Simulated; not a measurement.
## AlAs wire along [111], 26 atoms a period, H-terminated: bands along the axis

Wanted: the relaxed geometry and the bands of the AlAs wire along [111], 26 atoms a period, H-terminated.

Program: an electronic-structure code. Level of theory: DFT PBE, plane waves, PAW; relaxation of a wire's period; PAW set soft_1, in the first sound run; inputs show where later runs differ. Results are calculated unless marked as measured.

**1. The structure**

The cell holds 56 atoms: 13 Al, 13 As and 30 H. Its edges and angles: a = 17.467 Å, b = 16.759 Å, c = 9.925 Å, α = 90.0°, β = 90.0°, γ = 90.0°. Vacuum lies along a and b. The structure's axis is c.

**2. Relaxing the period**

Band widths follow the bond lengths, so the wire is relaxed first. The atoms and the third cell vector are free; the box across stays fixed as vacuum. A Fermi-Dirac smearing is set since the result may be a metal. The pressure printed is a third of the stress's trace over the whole box, vacuum included; only the stress along the axis is relaxed.

input.yaml reads:

```yaml
crystal:
  lattice:
    - [17.467, 0.0, 0.0]
    - [0.0, 16.759, 0.0]
    - [0.0, 0.0, 9.9246511274]
  atoms:
    - { symbol: Al, position: [0.268042574, 0.50057308, 0.0] }
    - { symbol: Al, position: [0.384024764, 0.709946793, 0.0] }
    - { symbol: Al, position: [0.500006955, 0.50057308, 0.0] }
    - { symbol: Al, position: [0.615989146, 0.709946793, 0.0] }
    - { symbol: As, position: [0.268042574, 0.50057308, 0.25] }
    - { symbol: As, position: [0.384024764, 0.291199367, 0.25] }
    - { symbol: As, position: [0.384024764, 0.709946793, 0.25] }
    - { symbol: As, position: [0.500006955, 0.50057308, 0.25] }
    - { symbol: As, position: [0.615989146, 0.291199367, 0.25] }
    - { symbol: As, position: [0.615989146, 0.709946793, 0.25] }
    - { symbol: As, position: [0.731971337, 0.50057308, 0.25] }
    - { symbol: H, position: [0.195587676, 0.456973999, 0.302058925] }
    - { symbol: H, position: [0.268042574, 0.587771243, 0.302058925] }
    - { symbol: H, position: [0.311569867, 0.247600286, 0.302058925] }
    - { symbol: H, position: [0.311569867, 0.666347712, 0.302058925] }
    - { symbol: H, position: [0.384024764, 0.797144956, 0.302058925] }
    - { symbol: H, position: [0.456479662, 0.247600286, 0.302058925] }
    - { symbol: H, position: [0.543534248, 0.247600286, 0.302058925] }
    - { symbol: H, position: [0.615989146, 0.797144956, 0.302058925] }
    - { symbol: H, position: [0.688444044, 0.247600286, 0.302058925] }
    - { symbol: H, position: [0.688444044, 0.666347712, 0.302058925] }
    - { symbol: H, position: [0.731971337, 0.587771243, 0.302058925] }
    - { symbol: H, position: [0.804426235, 0.456973999, 0.302058925] }
    - { symbol: Al, position: [0.384024764, 0.430781843, 0.333333333] }
    - { symbol: Al, position: [0.500006955, 0.640155556, 0.333333333] }
    - { symbol: Al, position: [0.615989146, 0.430781843, 0.333333333] }
    - { symbol: As, position: [0.384024764, 0.430781843, 0.583333333] }
    - { symbol: As, position: [0.500006955, 0.640155556, 0.583333333] }
    - { symbol: As, position: [0.615989146, 0.430781843, 0.583333333] }
    - { symbol: H, position: [0.310634965, 0.614525968, 0.613936014] }
    - { symbol: H, position: [0.500006955, 0.272667304, 0.613936014] }
    - { symbol: H, position: [0.689378946, 0.614525968, 0.613936014] }
    - { symbol: H, position: [0.311569867, 0.387182761, 0.635392258] }
    - { symbol: H, position: [0.500006955, 0.727353719, 0.635392258] }
    - { symbol: H, position: [0.688444044, 0.387182761, 0.635392258] }
    - { symbol: Al, position: [0.384024764, 0.570364318, 0.666666667] }
    - { symbol: Al, position: [0.500006955, 0.360990605, 0.666666667] }
    - { symbol: Al, position: [0.615989146, 0.570364318, 0.666666667] }
    - { symbol: As, position: [0.384024764, 0.570364318, 0.916666667] }
    - { symbol: As, position: [0.500006955, 0.360990605, 0.916666667] }
    - { symbol: As, position: [0.615989146, 0.570364318, 0.916666667] }
    - { symbol: H, position: [0.194652774, 0.544734731, 0.947269347] }
    - { symbol: H, position: [0.268042574, 0.41224978, 0.947269347] }
    - { symbol: H, position: [0.310634965, 0.335361018, 0.947269347] }
    - { symbol: H, position: [0.310634965, 0.754108444, 0.947269347] }
    - { symbol: H, position: [0.384024764, 0.202876067, 0.947269347] }
    - { symbol: H, position: [0.457414564, 0.754108444, 0.947269347] }
    - { symbol: H, position: [0.542599346, 0.754108444, 0.947269347] }
    - { symbol: H, position: [0.615989146, 0.202876067, 0.947269347] }
    - { symbol: H, position: [0.689378946, 0.335361018, 0.947269347] }
    - { symbol: H, position: [0.689378946, 0.754108444, 0.947269347] }
    - { symbol: H, position: [0.731971337, 0.41224978, 0.947269347] }
    - { symbol: H, position: [0.805361137, 0.544734731, 0.947269347] }
    - { symbol: Al, position: [0.384024764, 0.291199367, 0.0] }
    - { symbol: Al, position: [0.615989146, 0.291199367, 0.0] }
    - { symbol: Al, position: [0.731971337, 0.50057308, 0.0] }
kpoints:
  mp_grid: { grid: [1, 1, 9] }
scf:
  occupations: { method: fermi_dirac, width: 0.05 }
hamiltonian:
  xc: pbe
  pseudopotentials: { kind: paw, paw: { folder: soft_1 } }
relax:
  cell: { fix: [a, b, alpha, beta, gamma] }
  max_steps: 45
  f_tol: 0.03
```

Run with:

```bash
$ dft run input.yaml --threads 4 --pin off --max-ram 16384MiB --backend cpu --events-out ev --progress --plain --runs-dir out
```

Numbers of over 12 decimals in the logs are rounded to 6 here.

The log of the run:

```text
Engine: dft, aarch64-unknown-linux-gnu
Pseudopotentials: kind: paw
Pseudopotential: Al, paw, valence charge 3, recommended cutoff 420 eV (normal), soft_1/Al.paw
Pseudopotential: As, paw, valence charge 15, recommended cutoff 420 eV (normal), soft_1/As.paw
Pseudopotential: H, paw, valence charge 1, recommended cutoff 420 eV (normal), soft_1/H.paw
Functional definition: PBE
  parameter kappa = 0.804
  parameter beta = 0.066725
  exchange = pbe_x(kappa = kappa, mu = beta*pi^2/3)
  correlation = pbe_c(beta = beta)
Crystal: 56 atoms, lattice volume = 2905.238 Å³
Basis set: ecut = 420 eV, 56867 PW (Γ), exchange–correlation on 240×240×144 points (8 copies of the dense FFT grid, shifted against one another)
Bands: 188, of which v1, the nominal top of the filled ones, is band 132 counted from 1 (131 counted from 0)
Symmetry: 2 space group operations
Space group: Pm (ITA 6), of the structure as read, at distance tolerance 1.4e-4 Å
k-points: 5 of 9 (time reversal used)
Non-local potential: Al, projectors of the file, l = 0: 2, l = 1: 2, l = 2: 1
Non-local potential: As, projectors of the file, l = 0: 2, l = 1: 2, l = 2: 3, l = 3: 1
Non-local potential: H, projectors of the file, l = 0: 2, l = 1: 1
PAW form: soft (Blöchl's): semilocal exchange-correlation on the pseudo side does not see the compensation charge
PAW one-centre angular grid: Al, 110 points (default); XC on 64 Gauss nodes
PAW one-centre angular grid: As, 590 points (default); XC on 64 Gauss nodes
PAW one-centre angular grid: H, 110 points (default); XC on 64 Gauss nodes
Initial density: superposition of atomic densities (neutral atoms: chi_scale 0, normalization atom)
Initial wavefunctions: pseudopotential atomic-orbital guess
Functional: x = pbe(κ = 0.804, μ = 0.219515), c = pbe(β = 0.066725)
SCF iter   1: F=—  HF=-70604.282386 eV  |F-HF|=—  |Δ(HF+E_count)|=         —  Δρ=3.49e-2  dr2=4.11e1  ethr=3.10e-3  ⟨swp⟩=7.0  Hψ=4369  notcnv=0  defer=58
preconditioner: auto → Resta (q_TF=auto, 1.829 Å⁻¹)  ε∞=1.7  [insulator: Δε(μ)=3.126 eV  Ē_g=9.708 eV  σ=0.050 eV  W_gap=1.00  n_scr=294 (ndim 8)  ℏωp=8.0 eV  f_vac=0.610  D(μ)=0.00/eV (n_scr^D=0)  ε∞_Penn≈1.7  vacuum switching on, ρ_ref=6.8e-3 e/Å³]
SCF iter   2: F=—  HF=-70592.138395 eV  |F-HF|=—  |Δ(HF+E_count)|=    1.21e1  Δρ=1.41e-2  dr2=6.62e0  ethr=3.10e-3  ⟨swp⟩=3.0  Hψ=1404  notcnv=0  defer=250
SCF iter   3: F=—  HF=-70590.366183 eV  |F-HF|=—  |Δ(HF+E_count)|=    1.77e0  Δρ=3.41e-3  dr2=8.78e-1  ethr=2.51e-3  ⟨swp⟩=3.0  Hψ=1343  notcnv=0  defer=236
SCF iter   4: F=—  HF=-70590.214040 eV  |F-HF|=—  |Δ(HF+E_count)|=   1.52e-1  Δρ=1.27e-3  dr2=6.39e-2  ethr=3.33e-4  ⟨swp⟩=4.0  Hψ=1108  notcnv=0  defer=236
SCF iter   5: F=—  HF=-70590.219456 eV  |F-HF|=—  |Δ(HF+E_count)|=   5.42e-3  Δρ=4.13e-4  dr2=8.39e-3  ethr=2.42e-5  ⟨swp⟩=3.8  Hψ=1680  notcnv=0  defer=228
SCF iter   6: F=—  HF=-70590.219603 eV  |F-HF|=—  |Δ(HF+E_count)|=   1.47e-4  Δρ=1.56e-4  dr2=8.44e-4  ethr=3.18e-6  ⟨swp⟩=2.0  Hψ=1222  notcnv=0  defer=228
SCF iter   7: F=—  HF=-70590.220120 eV  |F-HF|=—  |Δ(HF+E_count)|=   5.17e-4  Δρ=5.00e-5  dr2=1.46e-4  ethr=3.20e-7  ⟨swp⟩=2.0  Hψ=1222  notcnv=0  defer=228
SCF iter   8: F=—  HF=-70590.220159 eV  |F-HF|=—  |Δ(HF+E_count)|=   3.96e-5  Δρ=1.62e-5  dr2=1.15e-5  ethr=5.53e-8  ⟨swp⟩=2.0  Hψ=1017  notcnv=0  defer=228
SCF iter   9: F=—  HF=-70590.220244 eV  |F-HF|=—  |Δ(HF+E_count)|=   8.49e-5  Δρ=5.56e-6  dr2=1.28e-6  ethr=4.37e-9  ⟨swp⟩=2.0  Hψ=1312  notcnv=0  defer=228
SCF iter  10: F=—  HF=-70590.220246 eV  |F-HF|=—  |Δ(HF+E_count)|=   1.99e-6  Δρ=2.25e-6  dr2=4.14e-7  ethr=4.84e-10  ⟨swp⟩=2.0  Hψ=1187  notcnv=0  defer=228
SCF iter  11: F=-70590.220246 eV  HF=-70590.220246 eV  |F-HF|=1.14e-8  |Δ(HF+E_count)|=   7.79e-8  Δρ=8.66e-7  dr2=4.12e-8  ethr=3.79e-11  ⟨swp⟩=3.0  Hψ=2941  notcnv=0
SCF 1 converged in 11 iterations: F = -70590.220246 eV  dr2 = 4.12e-8
  greatest PAW one-centre occupation: 0.999 electrons in one spin orbital (limit 2), on the As atom at site 9 (counted from 0), in its partial waves of l = 2
relax step   1: F+E_penalty+E_count = -70590.22024643 eV  Δ(F+E_penalty+E_count) = +0.000e0 eV  max|allowed force component| = 1.075e0 eV/Å  Δτ_max = 0.0000 Å  P = +0.383 GPa  Ω = 2905.238 Å³  fix = [a, b, alpha, beta, gamma]  reactions: a +0.425, b +0.427 GPa; alpha -0.001 GPa/rad  (11 SCF iters, dr2 threshold 1.00e-7 eV, accepted)
Crystal: 56 atoms, lattice volume = 2915.683 Å³
Basis set: ecut = 420 eV, 57015 PW (Γ), exchange–correlation on 240×240×144 points (8 copies of the dense FFT grid, shifted against one another)
Initial density: handed on by an earlier stage of this run
Initial wavefunctions: those handed on with the density
iter 1 solved again at ethr=6.48e-4 eV; its pass at ethr=3.10e-3 eV (dr2=1.71e0 eV) is discarded
SCF iter   1: F=—  HF=-70593.647091 eV  |F-HF|=—  |Δ(HF+E_count)|=         —  Δρ=7.56e-3  dr2=1.73e0  ethr=6.48e-4  ⟨swp⟩=4.8  Hψ=4616  notcnv=0
preconditioner: auto → Resta (q_TF=auto, 1.828 Å⁻¹)  ε∞=1.8  [insulator: Δε(μ)=1.870 eV  Ē_g=9.093 eV  σ=0.050 eV  W_gap=1.00  n_scr=294 (ndim 8)  ℏωp=8.0 eV  f_vac=0.647  D(μ)=0.00/eV (n_scr^D=0)  ε∞_Penn≈1.8  vacuum switching on, ρ_ref=6.0e-3 e/Å³]
SCF iter   2: F=—  HF=-70593.234331 eV  |F-HF|=—  |Δ(HF+E_count)|=   4.13e-1  Δρ=3.57e-3  dr2=2.99e-1  ethr=6.48e-4  ⟨swp⟩=4.4  Hψ=1764  notcnv=0
SCF iter   3: F=—  HF=-70593.193937 eV  |F-HF|=—  |Δ(HF+E_count)|=   4.04e-2  Δρ=8.86e-4  dr2=4.98e-2  ethr=1.13e-4  ⟨swp⟩=3.0  Hψ=1408  notcnv=0  defer=236
SCF iter   4: F=—  HF=-70593.185755 eV  |F-HF|=—  |Δ(HF+E_count)|=   8.18e-3  Δρ=2.57e-4  dr2=2.63e-3  ethr=1.89e-5  ⟨swp⟩=2.2  Hψ=1015  notcnv=0  defer=236
SCF iter   5: F=—  HF=-70593.185746 eV  |F-HF|=—  |Δ(HF+E_count)|=   8.87e-6  Δρ=8.07e-5  dr2=2.62e-4  ethr=9.95e-7  ⟨swp⟩=2.0  Hψ=1350  notcnv=0  defer=236
SCF iter   6: F=—  HF=-70593.185804 eV  |F-HF|=—  |Δ(HF+E_count)|=   5.84e-5  Δρ=2.37e-5  dr2=4.10e-5  ethr=9.94e-8  ⟨swp⟩=2.0  Hψ=1114  notcnv=0  defer=236
SCF iter   7: F=-70593.185810 eV  HF=-70593.185809 eV  |F-HF|=7.19e-7  |Δ(HF+E_count)|=   5.10e-6  Δρ=8.48e-6  dr2=3.55e-6  ethr=2.12e-9  ⟨swp⟩=3.0  Hψ=2929  notcnv=0
SCF 2 converged in 7 iterations: F = -70593.185810 eV  dr2 = 3.55e-6
  greatest PAW one-centre occupation: 0.999 electrons in one spin orbital (limit 2), on the As atom at site 10 (counted from 0), in its partial waves of l = 2
[...]
Internal energy: -70594.559375 eV  (E = F + TS)
E sigma→0 (E₀):  -70594.559375 eV
Fermi energy:    -1.854028 eV
--- Per-component energies (eV) ---
  E_band       = -5876.097945
  E_kinetic    = 1937.191484
  E_local      = -101977.604002  (includes V_loc(G=0)·N_el)
  E_nonlocal   = -4957.605004
  E_hartree    = 51156.367964
  E_xc         = -1654.235682
  E_vxc        = -1656.859643  (∫ρ·V_xc dr)
  E_paw        = -32299.434496  (= ΣΔE_a)
  E_vpaw       = -1533.930705  (= ΣTr[D̂ρ^β])
  E_aug_tail   = -0.028272  (compensation charges beyond the density's cutoff)
  E_ewald      = 17200.788634
  E_smearing   = -0.000000  (= −TS)
  E_closure    = 0.000000  (closes the sum)
  Σ components = -70594.559375   (vs F -70594.559375, Δ=0.00e0)
--- Forces (eV/Å), atoms counted from 1 ---
  atom   1  Al    -0.00472424     0.00356568    -0.01276787
  atom   2  Al    -0.00582985     0.00242451    -0.01283996
  atom   3  Al    -0.00000000    -0.00014059     0.00781321
  atom   4  Al     0.00582985     0.00242451    -0.01283996
  atom   5  As    -0.00600722    -0.00834872     0.02584557
  atom   6  As    -0.01025243    -0.00071066     0.02750796
  atom   7  As     0.00421117     0.00991269     0.02667043
  atom   8  As     0.00000000     0.00001412    -0.00069146
  atom   9  As     0.01025243    -0.00071066     0.02750796
  atom  10  As    -0.00421117     0.00991269     0.02667043
  atom  11  As     0.00600722    -0.00834872     0.02584557
  atom  12  H      0.01117468     0.00945120    -0.00812173
  atom  13  H     -0.00823764    -0.00303597    -0.00779736
  atom  14  H      0.01369064     0.00523467    -0.00854276
  atom  15  H     -0.00083296     0.00896259    -0.00813874
  atom  16  H     -0.00247262    -0.01494247    -0.00856157
  atom  17  H     -0.00722521    -0.00516731    -0.00834909
  atom  18  H      0.00722521    -0.00516731    -0.00834909
  atom  19  H      0.00247262    -0.01494247    -0.00856157
  atom  20  H     -0.01369064     0.00523467    -0.00854276
  atom  21  H      0.00083296     0.00896259    -0.00813874
  atom  22  H      0.00823764    -0.00303597    -0.00779736
  atom  23  H     -0.01117468     0.00945120    -0.00812173
  atom  24  Al     0.01085111     0.00685500    -0.02154299
  atom  25  Al    -0.00000000    -0.01273003    -0.02136408
  atom  26  Al    -0.01085111     0.00685500    -0.02154299
  atom  27  As    -0.01154255    -0.00677145    -0.00113065
  atom  28  As     0.00000000     0.01365969    -0.00068731
  atom  29  As     0.01154255    -0.00677145    -0.00113065
  atom  30  H      0.00385919    -0.00222865    -0.00165210
  atom  31  H      0.00000000     0.00458654    -0.00154751
  atom  32  H     -0.00385919    -0.00222865    -0.00165210
  atom  33  H      0.00523372     0.00270338    -0.00297353
  atom  34  H     -0.00000000    -0.00599575    -0.00322633
  atom  35  H     -0.00523372     0.00270338    -0.00297353
  atom  36  Al    -0.00784487     0.00445212     0.00579480
  atom  37  Al    -0.00000000    -0.00949398     0.00607170
  atom  38  Al     0.00784487     0.00445212     0.00579480
  atom  39  As     0.01703546    -0.00955981     0.00257818
  atom  40  As     0.00000000     0.01944995     0.00252601
[...]
atom  45  H      0.00333000     0.00359594     0.00201002
  atom  46  H     -0.00477514     0.00144543     0.00183370
  atom  47  H     -0.00561953    -0.00268155     0.00867546
  atom  48  H      0.00561953    -0.00268155     0.00867546
  atom  49  H      0.00477514     0.00144543     0.00183370
  atom  50  H     -0.00569419    -0.00373167     0.00924090
  atom  51  H     -0.00333000     0.00359594     0.00201002
  atom  52  H      0.00042134     0.00583745     0.00888633
  atom  53  H      0.00176714    -0.00458809     0.00199489
  atom  54  Al     0.00069472    -0.00734401    -0.01307542
  atom  55  Al    -0.00069472    -0.00734401    -0.01307542
  atom  56  Al     0.00472424     0.00356568    -0.01276787
  max |Σ_I F_I| component: 1.68e-5 eV/Å
--- Stress (GPa, compression-positive) ---
       -0.000937      -0.000000       0.000000
       -0.000000      -0.001876       0.000650
        0.000000       0.000649      -0.009217
  P = ⅓ Tr σ = -0.0040 GPa (-0.040 kbar)
--- Relaxed structure (8 steps of the walk, 7 accepted, 1 SCFs on fresh bases) ---
  F+E_penalty+E_count = -70594.55937465 eV   max|allowed force component| = 2.751e-2 eV/Å   (the final SCF, on the basis selected at the relaxed cell)
  cell:  # Å, volume = 2889.1390 Å³
    - [17.467, 0, 0]
    - [0, 16.759, 0]
    - [0, 0, 9.869656]
  atoms:
    - { symbol: Al, position: [0.251279, 0.516545, -0.018811] }
    - { symbol: Al, position: [0.362283, 0.717030, -0.019013] }
    - { symbol: Al, position: [0.5, 0.500547, -0.00564384] }
    - { symbol: Al, position: [0.637717, 0.717030, -0.019013] }
    - { symbol: As, position: [0.268505, 0.492518, 0.237694] }
    - { symbol: As, position: [0.377253, 0.295976, 0.237306] }
    - { symbol: As, position: [0.391145, 0.713777, 0.237390] }
    - { symbol: As, position: [0.5, 0.500677, 0.250122] }
    - { symbol: As, position: [0.622747, 0.295976, 0.237306] }
    - { symbol: As, position: [0.608855, 0.713777, 0.237390] }
    - { symbol: As, position: [0.731495, 0.492518, 0.237694] }
    - { symbol: H, position: [0.203516, 0.443582, 0.297917] }
    - { symbol: H, position: [0.254372, 0.566942, 0.321741] }
    - { symbol: H, position: [0.304159, 0.261661, 0.297578] }
    - { symbol: H, position: [0.322220, 0.689424, 0.321490] }
    - { symbol: H, position: [0.399335, 0.796968, 0.297321] }
    - { symbol: H, position: [0.432091, 0.245997, 0.321237] }
    - { symbol: H, position: [0.567909, 0.245997, 0.321237] }
    - { symbol: H, position: [0.600665, 0.796968, 0.297321] }
    - { symbol: H, position: [0.695841, 0.261661, 0.297578] }
    - { symbol: H, position: [0.677780, 0.689424, 0.321490] }
    - { symbol: H, position: [0.745628, 0.566942, 0.321741] }
    - { symbol: H, position: [0.796484, 0.443582, 0.297917] }
    - { symbol: Al, position: [0.385165, 0.431639, 0.341276] }
    - { symbol: Al, position: [0.5, 0.638933, 0.341217] }
    - { symbol: Al, position: [0.614835, 0.431639, 0.341276] }
    - { symbol: As, position: [0.390939, 0.434912, 0.590272] }
    - { symbol: As, position: [0.5, 0.631864, 0.590249] }
    - { symbol: As, position: [0.609061, 0.434912, 0.590272] }
    - { symbol: H, position: [0.304763, 0.617940, 0.609940] }
    - { symbol: H, position: [0.5, 0.265545, 0.609954] }
    - { symbol: H, position: [0.695237, 0.617940, 0.609940] }
    - { symbol: H, position: [0.318783, 0.391505, 0.635019] }
    - { symbol: H, position: [0.5, 0.718648, 0.635254] }
    - { symbol: H, position: [0.681217, 0.391505, 0.635019] }
    - { symbol: Al, position: [0.376733, 0.574755, 0.677952] }
    - { symbol: Al, position: [0.5, 0.352151, 0.677851] }
    - { symbol: Al, position: [0.623267, 0.574755, 0.677952] }
    - { symbol: As, position: [0.380894, 0.572144, 0.926934] }
    - { symbol: As, position: [0.5, 0.357169, 0.926866] }
    - { symbol: As, position: [0.619106, 0.572144, 0.926934] }
    - { symbol: H, position: [0.189173, 0.585908, 0.971327] }
    - { symbol: H, position: [0.237206, 0.428643, 0.925015] }
    - { symbol: H, position: [0.309057, 0.298682, 0.923624] }
    - { symbol: H, position: [0.273514, 0.738163, 0.971570] }
    - { symbol: H, position: [0.415780, 0.177162, 0.972303] }
    - { symbol: H, position: [0.428149, 0.773486, 0.923907] }
    - { symbol: H, position: [0.571851, 0.773486, 0.923907] }
    - { symbol: H, position: [0.584220, 0.177162, 0.972303] }
    - { symbol: H, position: [0.690943, 0.298682, 0.923624] }
    - { symbol: H, position: [0.726486, 0.738163, 0.971570] }
    - { symbol: H, position: [0.762794, 0.428643, 0.925015] }
    - { symbol: H, position: [0.810827, 0.585908, 0.971327] }
    - { symbol: Al, position: [0.389017, 0.267921, -0.018959] }
    - { symbol: Al, position: [0.610983, 0.267921, -0.018959] }
    - { symbol: Al, position: [0.748721, 0.516545, -0.018811] }
[key lines of the parts left out:]
SCF converged after 4 iterations
Free energy (F): -70594.559375 eV
```

Run time: 14 min. Hardware: 4 threads of Arm Neoverse V1, shared host; peak memory 8.9 GiB.

Relaxation path:

| step | energy less that of the first step (eV) | largest force component (eV/Å) | pressure (GPa) | volume (Å³) |
| --- | --- | --- | --- | --- |
| 1 | 0.0000 | 1.0754 | 0.38 | 2905.24 |
| 2 | -2.9656 | 0.5070 | 0.23 | 2915.68 |
| 3 | -3.8305 | 0.2501 | 0.01 | 2916.25 |
| 4 | -4.0891 | 0.3068 | 0.02 | 2904.56 |
| 5 | -4.3119 | 0.1032 | -0.01 | 2880.90 |
| 6 | -4.3026 | 0.1950 | 0.01 | 2905.57 |
| 7 | -4.3367 | 0.0166 | -0.01 | 2886.91 |
| 8 | -4.3411 | 0.0276 | 0.00 | 2889.14 |
| 9* | -4.3391 | 0.0275 | 0.00 | 2889.14 |

Relaxation steps marked * repeat the geometry before them on a plane-wave basis chosen anew for their cell, so energy and pressure can jump there. Relaxation step 6 was tried and not accepted.

The run keeps the 2 symmetry operations that it works with, so distortions that break them were not tested.

```csv
cell as run,before,after,change
c (Å),9.925,9.870,-0.6 %
```

The atoms that moved most (Å, along periodic axes as changes of fractional coordinates times the final cell, across vacuum about the mean position):

```csv
atom,dx,dy,dz,length
H46,0.555,-0.431,0.247,0.745
H49,-0.555,-0.431,0.247,0.745
H45,-0.648,-0.267,0.240,0.741
H51,0.648,-0.267,0.240,0.741
H42,-0.096,0.690,0.237,0.736
H53,0.096,0.690,0.237,0.736
H44,-0.027,-0.615,-0.233,0.658
H50,0.027,-0.615,-0.233,0.658
```

This step gave:

* cell length along the wire: 9.870 Å

The cell's length comes to 9.870 Å with spin left out.

(Part 1 of 2 ends here.)

[Logs are printed without paths, hosts, clocks, repeated set-up lines and the standing remarks that a program may print on its own settings, such as how far it seeks lower states.]

[Hosts, paths, dates, database ids (printed as entryN), source tags and the programs' standing remarks are cut or masked in the printed files.]
